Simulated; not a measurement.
CF (chair monolayer), computed twice by G0W0.

The cell holds 4 atoms: 2 C and 2 F. Cell: a = 2.599 Å, b = 2.599 Å, c = 29.700 Å, α = 90.0°, β = 90.0°, γ = 120.0°. Vacuum lies along c.

```xyz
4
Lattice="2.5987 0.0000 0.0000 -1.2993 2.2505 0.0000 0.0000 0.0000 29.7000" Properties=species:S:1:pos:R:3
C     0.0000    1.5004   15.0959
C     1.2993    0.7502   14.6041
F     0.0000    1.5004   16.4684
F     1.2993    0.7502   13.2316
```

The structure was relaxed with PBE-D3(BJ). The runs that relaxed it are not among those shown.

The first (start PBE, 6×6×1 mesh, 160 empty bands, screening to 55 eV, PAW set soft_1 files; 8 threads of Arm Neoverse V1, shared host) gave, on its mesh: starting gap 3.20 eV, G0W0 gap 6.74 eV, mean of 1 + 4πα/V (set by the cell height) 1.32, 6.5 s.

The second gave: starting gap 3.20 eV, G0W0 gap 7.13 eV, mean of 1 + 4πα/V (set by the cell height) 1.32, 2.9 s.

**Question.** What was changed in the input? Choose among start, files, mesh, bands and cutoff, frequency model or another key.

Changed: empty bands from 160 to 64 and screening cutoff (eV) from 55.0 to 30. The starting gap stayed, which rules out the functional and points to the GW step. Other changes could give like numbers; this is the one that was made.

Limits: not at the basis limit; coarse mesh for a sheet.

[Paths, hosts, dates, memory and timing lines, banners, echoed tables and standing remarks are left out of the program output.]

[Logs are printed without paths, hosts, clocks, repeated set-up lines and the standing remarks that a program may print on its own settings, such as how far it seeks lower states.]

[Runs of the session that timed out or met a known fault of the program may be left out.]

[Cells called generated may have been cut or substituted from an entry of the Crystallography Open Database or the Materials Project.]

[Hosts, paths, dates, database ids (printed as entryN), source tags and the programs' standing remarks are cut or masked in the printed files.]
